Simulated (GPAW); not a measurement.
# O K ELNES/XANES of SnO2 (Cassiterite, P4_2/mnm) from DFT

Aim: the dependence of the O K near-edge features of SnO2 (Cassiterite, P4_2/mnm) on volume.

Program: GPAW 26.7.0. Level of theory: X-ray absorption from dipole matrix elements to empty bands, plane-wave PAW PBE. Results are calculated unless marked as measured.

**1. The starting structure**

It takes space group P4_2/mnm (No. 136, tetragonal). The conventional cell has a = 4.738 Å, b = 4.738 Å, c = 3.187 Å, α = 90.00°, β = 90.00°, γ = 90.00°. Nearest to Sn lie 6 O at 2.05 to 2.06 Å. O has 3 Sn at 2.05 to 2.06 Å nearest. Farther neighbours and most contacts between anions are not listed.

Structure file:

```cif
data_structure
_symmetry_space_group_name_H-M 'P 1'
_symmetry_Int_Tables_number 1
_cell_length_a 4.7380
_cell_length_b 4.7380
_cell_length_c 3.1865
_cell_angle_alpha 90.000
_cell_angle_beta 90.000
_cell_angle_gamma 90.000
_cell_volume 71.53
loop_
_atom_site_label
_atom_site_type_symbol
_atom_site_fract_x
_atom_site_fract_y
_atom_site_fract_z
_atom_site_occupancy
Sn1 Sn 0.50000 0.50000 0.50000 1
Sn2 Sn 0.00000 0.00000 0.00000 1
O3 O 0.80710 0.19290 0.50000 1
O4 O 0.69290 0.69290 0.00000 1
O5 O 0.19290 0.80710 0.50000 1
O6 O 0.30710 0.30710 0.00000 1
```

**2. Ground state of the crystal**

A plain self-consistent run shows whether there is a gap, which decides the set-up of the core-hole run.

Contents of scf.py:

```python
import numpy as np
from ase import Atoms
from ase.parallel import parprint, paropen
from gpaw import GPAW, PW, FermiDirac, Mixer, MixerDif, setup_paths
from gpaw.test import gen
setup_paths.insert(0, '.')
gen('O', name='nch1s', xcname='PBE', corehole=(1, 0, 0), write_xml=True)
from gpaw.mpi import world
world.barrier()

atoms = Atoms('Sn2O4',
    cell=[[4.738, 0, 0],
     [0, 4.738, 0],
     [0, 0, 3.1865]],
    scaled_positions=[[0.5, 0.5, 0.5],
     [0, 0, 0],
     [0.8071, 0.1929, 0.5],
     [0.6929, 0.6929, 0],
     [0.1929, 0.8071, 0.5],
     [0.3071, 0.3071, 0]],
    pbc=True)
atoms.calc = calc = GPAW(legacy_gpaw=True, mode=PW(500, force_complex_dtype=True), xc='PBE', setups={2: 'nch1s'},
    kpts={'size': (5, 5, 8), 'gamma': True}, occupations=FermiDirac(0.05),
    charge=0, mixer=Mixer(0.1, 5, 50), maxiter=150,
    convergence={'density': 0.0001, 'eigenstates': 1e-6}, txt='scf.txt')
energy = atoms.get_potential_energy() + calc.get_reference_energy()
ef = calc.get_fermi_level()
out = dict(energy=energy, fermi=ef, forces=atoms.get_forces().tolist())
parprint(f'all-electron energy {energy:.4f} eV, Fermi level {ef:.4f} eV')
ev = np.array([[calc.get_eigenvalues(k, s) for k in range(len(calc.get_ibz_k_points()))] for s in range(calc.get_number_of_spins())])
out['homo'], out['lumo'], out['counts'] = ev[ev < ef].max(), ev[ev > ef].min(), sorted(set((ev < ef).sum((0, 2)).tolist()))
out['filled'] = (ev[:, 0] < ef).sum(1).tolist()
import json
with paropen('out.json', 'w') as f:
    json.dump(out, f)
```

Started as:

```bash
$ OMP_NUM_THREADS=1 mpirun -n 4 gpaw python scf.py
```

Numbers of over 12 decimals in the logs are rounded to 6 here.

What it wrote:

```text
Input parameters:
  convergence: {density: 0.0001,
                eigenstates: 1e-06}
  kpts: {gamma: True,
         size: (5, 5, 8)}
  maxiter: 150
  mixer: {backend: pulay,
          beta: 0.1,
          method: separate,
          nmaxold: 5,
          weight: 50}
  mode: {ecut: 500.0,
         force_complex_dtype: True,
         name: pw}
  occupations: {fixmagmom: False,
                name: fermi-dirac,
                width: 0.05}
  setups: {2: nch1s}
  xc: PBE

Initialize ...

[... PAW data sets ...]

Reference energy: -344184.795933  # eV

Spin-paired calculation

[... convergence settings ...]
Symmetries present (total): 4
  [... symmetry matrices ...]

200 k-points: 5 x 5 x 8 Monkhorst-Pack grid + [0.000000,0.000000,1/16]
45 k-points in the irreducible part of the Brillouin zone
       k-points in crystal coordinates                weights
   0:     0.00000000    0.00000000    0.00000000          1/200
   1:     0.00000000    0.00000000    0.12500000          2/200
   2:     0.00000000    0.00000000    0.25000000          2/200
   3:     0.00000000    0.00000000    0.37500000          2/200
   4:     0.00000000    0.00000000    0.50000000          1/200
   5:     0.20000000   -0.20000000    0.00000000          2/200
   6:     0.20000000   -0.20000000    0.12500000          4/200
   7:     0.20000000   -0.20000000    0.25000000          4/200
   8:     0.20000000   -0.20000000    0.37500000          4/200
   9:     0.20000000   -0.20000000    0.50000000          2/200
          ...
  44:     0.40000000    0.40000000    0.50000000          2/200

Wave functions: Plane wave expansion
  Cutoff energy: 500.000 eV
  Number of coefficients (min, max): 1794, 1843
  Pulay-stress correction: 0.000000 eV/Ang^3 (de/decut=0.000000)
  Using FFTW library
  Wavefunction extrapolation:
    Improved wavefunction reuse through dual PAW basis

Occupation numbers: Fermi-Dirac:
  width: 0.0500  # eV

Eigensolver
   Davidson(niter=2)

Densities:
  Coarse grid: 25*25*18 grid
  Fine grid: 50*50*36 grid
  Total Charge: 0.000000

Density mixing:
  Method: separate
  Backend: pulay
  Linear mixing parameter: 0.1
  old densities: 5
  Width of damping distribution: 1.1
  Damping of long wavelength oscillations: 50

[... Hamiltonian set-up ...]
Number of atoms: 6
Number of atomic orbitals: 34
Number of bands in calculation: 34
Number of valence electrons: 52
Bands to converge: occupied

... initialized

Initializing position-dependent things.

Density initialized from atomic densities
Creating initial wave functions:
  34 bands from LCAO basis set

Positions:
   0 Sn     2.369000    2.369000    1.593250    ( 0.0000,  0.0000,  0.0000)
   1 Sn     0.000000    0.000000    0.000000    ( 0.0000,  0.0000,  0.0000)
   2 O      3.824040    0.913960    1.593250    ( 0.0000,  0.0000,  0.0000)
   3 O      3.282960    3.282960    0.000000    ( 0.0000,  0.0000,  0.0000)
   4 O      0.913960    3.824040    1.593250    ( 0.0000,  0.0000,  0.0000)
   5 O      1.455040    1.455040    0.000000    ( 0.0000,  0.0000,  0.0000)

Unit cell:
           periodic     x           y           z      points  spacing
  1. axis:    yes    4.738000    0.000000    0.000000    25     0.1895
  2. axis:    yes    0.000000    4.738000    0.000000    25     0.1895
  3. axis:    yes    0.000000    0.000000    3.186500    18     0.1770

  Lengths:   4.738000   4.738000   3.186500
  Angles:   90.000000  90.000000  90.000000

Effective grid spacing dv^(1/3) = 0.1853

iter:   1   -42.523722
iter:   2   -39.807566   -0.72  -0.90
iter:   3   -37.056128   -0.45  -1.01
iter:   4   -37.209578   -1.38  -1.40
iter:   5   -37.046564   -2.20  -1.71
iter:   6   -37.047851   -3.75  -2.64
iter:   7   -37.048224c  -4.38  -2.68
iter:   8   -37.047066c  -4.03  -2.81
iter:   9   -37.047029c  -5.78  -3.49
iter:  10   -37.047082c  -5.41  -3.70
iter:  11   -37.047016c  -5.42  -3.45
iter:  12   -37.047015c  -7.04c -4.23c

Converged after 12 iterations.

Dipole moment: (0.000000, -0.000000, -0.000000) |e|*Ang

Energy contributions relative to reference atoms: (reference = -344184.795933)

Kinetic:        +70.717188
Potential:      -59.361907
External:        +0.000000
XC:             -47.895652
Entropy (-ST):   -0.000000
Local:           -0.506644
SIC:             +0.000000
--------------------------
Free energy:    -37.047015
Extrapolated:   -37.047015

Showing only first 2 kpts
 Kpt  Band  Eigenvalues  Occupancy
  0    24      5.30492    2.00000
  0    25      6.07938    2.00000
  0    26      7.36277    0.00001
  0    27     12.27087    0.00000

  1    24      5.35290    2.00000
  1    25      5.95269    2.00000
  1    26      8.32625    0.00000
  1    27     12.59197    0.00000

Fermi level: 6.72820

Gap: 1.283 eV
Transition (v -> c):
  (s=0, k=0, n=25, [0.00, 0.00, 0.00]) -> (s=0, k=0, n=26, [0.00, 0.00, 0.00])
No difference between direct/indirect transitions

Forces in eV/Ang:
  0 Sn    0.00000   -0.00000    0.00000
  1 Sn   -0.00000    0.00000    0.00000
  2 O    -0.18928    0.18928    0.00000
  3 O     0.11823    0.11823    0.00000
  4 O     0.18928   -0.18928    0.00000
  5 O    -0.11823   -0.11823    0.00000
Scalar-relativistic atomic PBE calculation for O (Oxygen, Z=8)
Core hole in 1s state (1s occupation: 2.0)
300 radial gridpoints.
|------------------------------------------------|
|------------------------------------------------|
[... the atom generator's iteration count ...]

Energy contributions:
-------------------------
Kinetic:      +74.889487
XC:            -8.275248
Potential:   -141.614183
-------------------------
Total:        -74.999944

state      eigenvalue         ekin         rmax
-----------------------------------------------
1s^2.0 :   -18.913699    29.145489        0.129
2s^2.0 :    -0.880545     3.220963        0.871
2p^4.0 :    -0.331818     2.539146        0.819
-----------------------------------------------
(units: Bohr and Hartree)

Generating PAW setup
Kinetic energy of the core from tauc = 58.337696
Cutoffs:
rc(s)=1.300
rc(p)=1.130
rc(d)=1.170
rc(vbar)=1.300
rc(comp)=1.260
rc(nct)=1.300

Kinetic energy of the core states: 58.290978
Charge: 0.0
Core electrons: 2.0
Valence electrons: 6.0
Pseudo-core charge: 0.000736
Shape function alpha=6.299
Pseudo-electron charge 5.680117
state    eigenvalue         norm
--------------------------------
2s(2) :    -0.880545     1.081993
*s    :     0.119455
2p(4) :    -0.331818     0.878848
*p    :     0.668182
*d    :     0.000000
--------------------------------

Diagonalizing with gridspacing h=0.050

state   all-electron     PAW
-------------------------------
2s:      -0.880545    -0.881653
2p:      -0.331818    -0.335594
*d:                    0.049820
*f:                    0.077145
-------------------------------
all-electron energy -344221.8429 eV, Fermi level 6.7282 eV
```

The job ended after 15 s (4 MPI ranks of Arm Neoverse V1, shared host; peak memory 0.2 GiB; 61 s of CPU time).

The mesh shows a gap of 1.28 eV, so the hole is first treated in a charged cell, without the excited electron.

**3. Supercell without a hole, the energy reference**

The photon energy needs a difference of total energies, so the cell and mesh of the coming hole run are first run without a hole.

scf.py: that of step 2 with these lines changed.

```diff
@@ -10,15 +10,21 @@
 
-atoms = Atoms('Sn2O4',
-    cell=[[4.738, 0, 0],
-     [0, 4.738, 0],
-     [0, 0, 3.1865]],
-    scaled_positions=[[0.5, 0.5, 0.5],
+atoms = Atoms('Sn4O8',
+    cell=[[4.738, 0, 3.1865],
+     [0, 4.738, 3.1865],
+     [0, -4.738, 3.1865]],
+    scaled_positions=[[0.5, 0.25, 0.75],
+     [0.5, 0.75, 0.25],
      [0, 0, 0],
-     [0.8071, 0.1929, 0.5],
-     [0.6929, 0.6929, 0],
-     [0.1929, 0.8071, 0.5],
-     [0.3071, 0.3071, 0]],
+     [0, 0.5, 0.5],
+     [0.8071, 0.9429, 0.75],
+     [0.8071, 0.4429, 0.25],
+     [0.6929, 0, 0.3071],
+     [0.6929, 0.5, 0.8071],
+     [0.1929, 0.5571, 0.75],
+     [0.1929, 0.0571, 0.25],
+     [0.3071, 0, 0.6929],
+     [0.3071, 0.5, 0.1929]],
     pbc=True)
-atoms.calc = calc = GPAW(legacy_gpaw=True, mode=PW(500, force_complex_dtype=True), xc='PBE', setups={2: 'nch1s'},
-    kpts={'size': (5, 5, 8), 'gamma': True}, occupations=FermiDirac(0.05),
+atoms.calc = calc = GPAW(legacy_gpaw=True, mode=PW(500, force_complex_dtype=True), xc='PBE', setups={4: 'nch1s'},
+    kpts={'size': (4, 4, 4), 'gamma': True}, occupations=FermiDirac(0.02),
     charge=0, mixer=Mixer(0.1, 5, 50), maxiter=150,
```

What it wrote:

```text
Input parameters:
  convergence: {density: 0.0001,
                eigenstates: 1e-06}
  kpts: {gamma: True,
         size: (4, 4, 4)}
  maxiter: 150
  mixer: {backend: pulay,
          beta: 0.1,
          method: separate,
          nmaxold: 5,
          weight: 50}
  mode: {ecut: 500.0,
         force_complex_dtype: True,
         name: pw}
  occupations: {fixmagmom: False,
                name: fermi-dirac,
[...]
2s(2) :    -0.880545     1.081993
*s    :     0.119455
2p(4) :    -0.331818     0.878848
*p    :     0.668182
*d    :     0.000000
--------------------------------

Diagonalizing with gridspacing h=0.050

state   all-electron     PAW
-------------------------------
2s:      -0.880545    -0.881653
2p:      -0.331818    -0.335594
*d:                    0.049820
*f:                    0.077145
-------------------------------
all-electron energy -688443.6873 eV, Fermi level 6.8907 eV
[key lines of the parts left out:]
Converged after 16 iterations.
Dipole moment: (0.000000, -0.000012, -0.000020) |e|*Ang
Free energy:    -74.095572
Fermi level: 6.89067
```

It took 50 s on 4 MPI ranks; peak memory 0.28 GiB; 3.3 min of CPU time.

Reference energy: -688443.687 eV with the cores included.

(Continued in part 2 of 4.)

[Banner, clock and machine lines of the logs are left out without a mark of their own.]

[Logs are printed without paths, hosts, clocks, repeated set-up lines and the standing remarks that a program may print on its own settings, such as how far it seeks lower states.]

[Hosts, paths, dates, database ids (printed as entryN), source tags and the programs' standing remarks are cut or masked in the printed files.]

[Lists of maxima count a maximum above −3 eV only where it reaches 4 % of the highest in the window and stands out from its surroundings by 2 % of it (1.5 % where it reaches 55 %); shoulders and weaker maxima are passed over, and of the rest the first, up to two pre-edge ones and the few strongest are named.]
